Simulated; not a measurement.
# Scatterers in a linear As chain, part 2 of 6

Which defect blocks the current most, and in which spin?

DFT LDA, plane waves, PAW; relaxation of a chain's period (the session's first sound run).

So far. Step 2 (The relaxed wire): The cell's length comes to 2.284 Å with no moment. Step 3 (The wire at its relaxed period): At the computed energy nearest the Fermi level there are 3 channels a spin, and the thermal average gives 3.00 G₀.

## Step 4: Relaxation of the scattering region, 14 atoms, defect one As replaced by Nb

This step: DFT LDA, plane waves, PAW; relaxation of a junction in a chain, ends held.

System of this step: linear As chain, one As replaced by Nb. The cell holds 14 atoms: 13 As and 1 Nb. Cell: a = 7.500 Å, b = 7.500 Å, c = 32.781 Å, α = 90.0°, β = 90.0°, γ = 90.0°. Regions: held atoms, 7 atoms (7 As); free atoms, 7 atoms (6 As and 1 Nb). Vacuum lies along a and b. The structure's axis is c.

7 atoms at the defect are free to relax, while 7 stay where the perfect chain has them, so that the ends still repeat as a lead.

Contents of input.yaml:

```yaml
crystal:
  lattice:
    - [7.5, 0.0, 0.0]
    - [0.0, 7.5, 0.0]
    - [0.0, 0.0, 32.7814378487]
  atoms:
    - { symbol: As, position: [0.5, 0.5, 0.0] }
    - { symbol: As, position: [0.5, 0.5, 0.069663635] }
    - { symbol: As, position: [0.5, 0.5, 0.139327271] }
    - { symbol: As, position: [0.5, 0.5, 0.208990906] }
    - { symbol: As, position: [0.5, 0.5, 0.278654541] }
    - { symbol: As, position: [0.5, 0.5, 0.348318177] }
    - { symbol: As, position: [0.5, 0.5, 0.417981812] }
    - { symbol: Nb, position: [0.5, 0.5, 0.5], spin: 2.0 }
    - { symbol: As, position: [0.5, 0.5, 0.582018188] }
    - { symbol: As, position: [0.5, 0.5, 0.651681823] }
    - { symbol: As, position: [0.5, 0.5, 0.721345459] }
    - { symbol: As, position: [0.5, 0.5, 0.791009094] }
    - { symbol: As, position: [0.5, 0.5, 0.860672729] }
    - { symbol: As, position: [0.5, 0.5, 0.930336365] }
magnetization:
  spin_polarized: true
kpoints:
  mp_grid: { grid: [1, 1, 2] }
scf:
  occupations: { method: fermi_dirac, width: 0.05 }
hamiltonian:
  xc: lda
relax:
  constraints: [{ sites: [0, 1, 2, 3, 11, 12, 13] }]
  f_tol: 0.03
  max_steps: 40
```

Run with:

```bash
$ dft run input.yaml --threads 4 --pin off --max-ram 8192MiB --backend cpu --events-out ev --progress --plain --runs-dir out
```

Numbers of over 12 decimals in the logs are rounded to 6 here.

The log of the run:

```text
[...]
Crystal: 14 atoms, lattice volume = 1843.956 Å³
Basis set: ecut = 420 eV, 36125 PW (Γ)
Bands: 126, of which v1, the nominal top of the filled ones, is band 104 counted from 1 (103 counted from 0)
Symmetry: 16 space group operations
[...]
k-points: 2
[...]
Starting moments: Σ|m| = 2 μB on 1 of 14 sites
[...]
SCF iter   1: F=—  HF=-66477.620771 eV  |F-HF|=—  |Δ(HF+E_count)|=         —  Δρ=8.77e-3 (↑8.77e-3 ↓6.43e-3)  dr2=2.60e1  dr2_m=5.11e-2  M=1.843 μB ∫|m|=2.367 μB  β_m=0.30  ethr=3.10e-3  ⟨swp⟩=5.8  Hψ=1673  notcnv=0
[...]
SCF iter  20: F=-66476.557366 eV  HF=-66476.557366 eV  |F-HF|=1.12e-9  |Δ(HF+E_count)|=  8.59e-10  Δρ=1.16e-7 (↑1.16e-7 ↓2.59e-8)  dr2=1.22e-9  dr2_m=5.74e-11  M=2.961 μB ∫|m|=4.278 μB  ethr=2.98e-11  ⟨swp⟩=1.0  Hψ=1024  notcnv=0
SCF 1 converged in 20 iterations: F = -66476.557366 eV  dr2 = 1.22e-9
[...]
relax step   1: F+E_penalty+E_count = -66476.55736632 eV  Δ(F+E_penalty+E_count) = +0.000e0 eV  max|allowed force component| = 1.567e0 eV/Å  Δτ_max = 0.0000 Å  (20 SCF iters, dr2 threshold 2.25e-5 eV, accepted)
[...]
Starting moments: Σ|m| = 2 μB on 1 of 14 sites; this step starts from the density that it was given
[...]
SCF iter   8: F=-66477.132042 eV  HF=-66477.132057 eV  |F-HF|=1.52e-5  |Δ(HF+E_count)|=   4.52e-6  Δρ=1.14e-5 (↑1.14e-5 ↓7.50e-6)  dr2=1.53e-5  dr2_m=3.85e-7  M=2.858 μB ∫|m|=3.645 μB  ethr=1.79e-8  ⟨swp⟩=1.5  Hψ=1644  notcnv=0
SCF 2 converged in 8 iterations: F = -66477.132042 eV  dr2 = 1.53e-5
relax step   2: F+E_penalty+E_count = -66477.13204152 eV  Δ(F+E_penalty+E_count) = -5.747e-1 eV  max|allowed force component| = 6.354e-1 eV/Å  Δτ_max = 0.1991 Å  (8 SCF iters, dr2 threshold 1.00e-4 eV, accepted)
SCF iter   1: F=—  HF=-66477.177224 eV  |F-HF|=—  |Δ(HF+E_count)|=         —  Δρ=5.29e-4 (↑4.91e-4 ↓5.29e-4)  dr2=3.05e-2  dr2_m=4.16e-4  M=2.958 μB ∫|m|=3.666 μB  β_m=0.30  ethr=1.89e-4  ⟨swp⟩=5.2  Hψ=956  notcnv=0  defer=34
[...]
SCF iter   7: F=-66477.174432 eV  HF=-66477.174434 eV  |F-HF|=1.70e-6  |Δ(HF+E_count)|=   2.21e-7  Δρ=5.88e-6 (↑5.88e-6 ↓1.47e-6)  dr2=2.03e-6  dr2_m=1.69e-7  M=2.950 μB ∫|m|=3.641 μB  ethr=1.09e-9  ⟨swp⟩=1.0  Hψ=1440  notcnv=0
SCF 3 converged in 7 iterations: F = -66477.174432 eV  dr2 = 2.03e-6
[...]
relax step   3: F+E_penalty+E_count = -66477.17443235 eV  Δ(F+E_penalty+E_count) = -4.239e-2 eV  max|allowed force component| = 3.389e-1 eV/Å  Δτ_max = 0.0645 Å  (7 SCF iters, dr2 threshold 2.52e-5 eV, accepted)
[...]
relax step   4: F+E_penalty+E_count = -66477.22088436 eV  Δ(F+E_penalty+E_count) = -4.645e-2 eV  max|allowed force component| = 4.827e-1 eV/Å  Δτ_max = 0.0335 Å  (7 SCF iters, dr2 threshold 1.89e-5 eV, accepted)
[...]
relax step   5: F+E_penalty+E_count = -66477.28016386 eV  Δ(F+E_penalty+E_count) = -5.928e-2 eV  max|allowed force component| = 4.518e-1 eV/Å  Δτ_max = 0.0510 Å  (7 SCF iters, dr2 threshold 6.63e-5 eV, accepted)
[...]
relax step   6: F+E_penalty+E_count = -66477.10539542 eV  Δ(F+E_penalty+E_count) = +1.748e-1 eV  max|allowed force component| = 1.582e0 eV/Å  Δτ_max = 0.1965 Å  (9 SCF iters, dr2 threshold 1.00e-4 eV, rejected (line search))
[...]
relax step   7: F+E_penalty+E_count = -66477.33543223 eV  Δ(F+E_penalty+E_count) = -5.527e-2 eV  max|allowed force component| = 4.400e-2 eV/Å  Δτ_max = 0.0856 Å  (12 SCF iters, accepted)
SCF iter   1: F=—  HF=-66477.336154 eV  |F-HF|=—  |Δ(HF+E_count)|=         —  Δρ=6.38e-5 (↑6.30e-5 ↓6.38e-5)  dr2=2.75e-4  dr2_m=3.49e-5  M=3.191 μB ∫|m|=4.200 μB  β_m=0.65  ethr=1.73e-6  ⟨swp⟩=2.0  Hψ=818  notcnv=0  defer=28
[...]
SCF iter   8: F=-66477.335637 eV  HF=-66477.335637 eV  |F-HF|=5.24e-8  |Δ(HF+E_count)|=   4.87e-9  Δρ=6.96e-7 (↑6.96e-7 ↓1.93e-7)  dr2=5.65e-8  dr2_m=2.41e-9  M=3.192 μB ∫|m|=4.200 μB  ethr=1.38e-11  ⟨swp⟩=1.8  Hψ=1542  notcnv=0
SCF 8 converged in 8 iterations: F = -66477.335637 eV  dr2 = 5.65e-8
relax step   8: F+E_penalty+E_count = -66477.33563729 eV  Δ(F+E_penalty+E_count) = -2.051e-4 eV  max|allowed force component| = 5.928e-3 eV/Å  Δτ_max = 0.0039 Å  (8 SCF iters, accepted)
SCF converged after 8 iterations
Magnetization: 3.1919 μB (105.5960 up, 102.4040 down)
Absolute magnetization: 4.1924 μB (∫|ρ↑−ρ↓|, with the PAW one-centre terms)
[...]
Per-site moments (μB) at R_I (Å): [(0.024300, 0.942016), (-0.025672, 0.942016), (0.00762733, 0.942016), (0.00149795, 0.908299), (-0.023445, 0.908299), (0.078825, 0.896410), (-0.035357, 0.896410), (1.487568, 1.009485), (-0.035357, 0.896410), (0.078825, 0.896410), (-0.023445, 0.908299), (0.00149795, 0.908299), (0.00762733, 0.942016), (-0.025672, 0.942016)]
Free energy (F): -66477.335637 eV
[...]
Internal energy: -66477.195761 eV  (E = F + TS)
E sigma→0 (E₀):  -66477.265699 eV
Entropy (-TS):   -0.139876 eV (-9.991 meV/atom)
Fermi energy:    -2.653314 eV
[...]
--- Forces (eV/Å), atoms counted from 1 ---
  atom   1  As    -0.00000000     0.00000000     0.00000000
  atom   2  As    -0.00000000    -0.00000000    -0.69196064
  atom   3  As    -0.00000000     0.00000000     0.33363290
  atom   4  As    -0.00000000     0.00000000     0.39194096
  atom   5  As    -0.00000000     0.00000000    -0.00126388
  atom   6  As     0.00000000     0.00000000    -0.00179678
  atom   7  As     0.00000000     0.00000000     0.00592759
  atom   8  Nb     0.00000000    -0.00000000     0.00000000
  atom   9  As     0.00000000     0.00000000    -0.00592759
  atom  10  As     0.00000000     0.00000000     0.00179678
  atom  11  As    -0.00000000     0.00000000     0.00126388
  atom  12  As    -0.00000000     0.00000000    -0.39194096
  atom  13  As    -0.00000000     0.00000000    -0.33363290
  atom  14  As    -0.00000000    -0.00000000     0.69196064
  max |Σ_I F_I| component: 3.15e-26 eV/Å
--- Relaxed structure (8 steps of the walk, 7 accepted, 0 SCFs on fresh bases) ---
  F+E_penalty+E_count = -66477.33563729 eV   max|allowed force component| = 5.928e-3 eV/Å
  atoms:
    - { symbol: As, position: [0.5, 0.5, 0.0] }
    - { symbol: As, position: [0.5, 0.5, 0.069664] }
    - { symbol: As, position: [0.5, 0.5, 0.139327] }
    - { symbol: As, position: [0.5, 0.5, 0.208990906] }
    - { symbol: As, position: [0.5, 0.5, 0.276161] }
    - { symbol: As, position: [0.5, 0.5, 0.359056] }
    - { symbol: As, position: [0.5, 0.5, 0.425347] }
    - { symbol: Nb, position: [0.5, 0.5, 0.5] }
    - { symbol: As, position: [0.5, 0.5, 0.574653] }
    - { symbol: As, position: [0.5, 0.5, 0.640944] }
    - { symbol: As, position: [0.5, 0.5, 0.723839] }
    - { symbol: As, position: [0.5, 0.5, 0.791009] }
    - { symbol: As, position: [0.5, 0.5, 0.860673] }
    - { symbol: As, position: [0.5, 0.5, 0.930336] }
```

Wall time 46 s (4 threads of AMD EPYC 9B45 (Zen 5), shared host); peak memory 3.7 GiB; 2.8 min of CPU time.

Relaxation path:

```tsv
step	energy less that of the first step (eV)	largest force component (eV/Å)
1	0.0000	1.5674
2	-0.5747	0.6354
3	-0.6171	0.3389
4	-0.6635	0.4827
5	-0.7228	0.4518
6	-0.5480	1.5823
7	-0.7781	0.0440
8	-0.7783	0.0059
```

Relaxation step 6 was tried and not accepted.

Forces are held to the 16 operations that the run works with; a distortion that breaks them can't arise in this run.

The atoms that moved most (Å):

```tsv
atom	dx	dy	dz	length
As6	0.000	0.000	0.352	0.352
As10	0.000	0.000	-0.352	0.352
As9	0.000	0.000	-0.241	0.241
As7	0.000	0.000	0.241	0.241
As11	0.000	0.000	0.082	0.082
As5	0.000	0.000	-0.082	0.082
```

Numbers from this step:

| Quantity | Value |
| --- | --- |
| energy at zero smearing | -66477.2657 eV |
| total moment | 3.192 μB |
| absolute moment | 4.192 μB |

Site moment by atom:

```tsv
atom	site moment (μB)
As1	0.02
As2	-0.03
As3	0.01
As4	0.00
As5	-0.02
As6	0.08
As7	-0.04
Nb8	1.49
As9	-0.04
As10	0.08
As11	-0.02
As12	0.00
As13	0.01
As14	-0.03
```

The largest force component on a free atom ends at 0.006 eV/Å, under the limit of 0.03. Nb ends nearest to As at 2.45 Å and As at 2.45 Å; its sphere holds +1.49 μB.

(Continued in part 3 of 6.)

[Logs are printed without paths, hosts, clocks, repeated set-up lines and the standing remarks that a program may print on its own settings, such as how far it seeks lower states.]

[Hosts, paths, dates, database ids (printed as entryN), source tags and the programs' standing remarks are cut or masked in the printed files.]
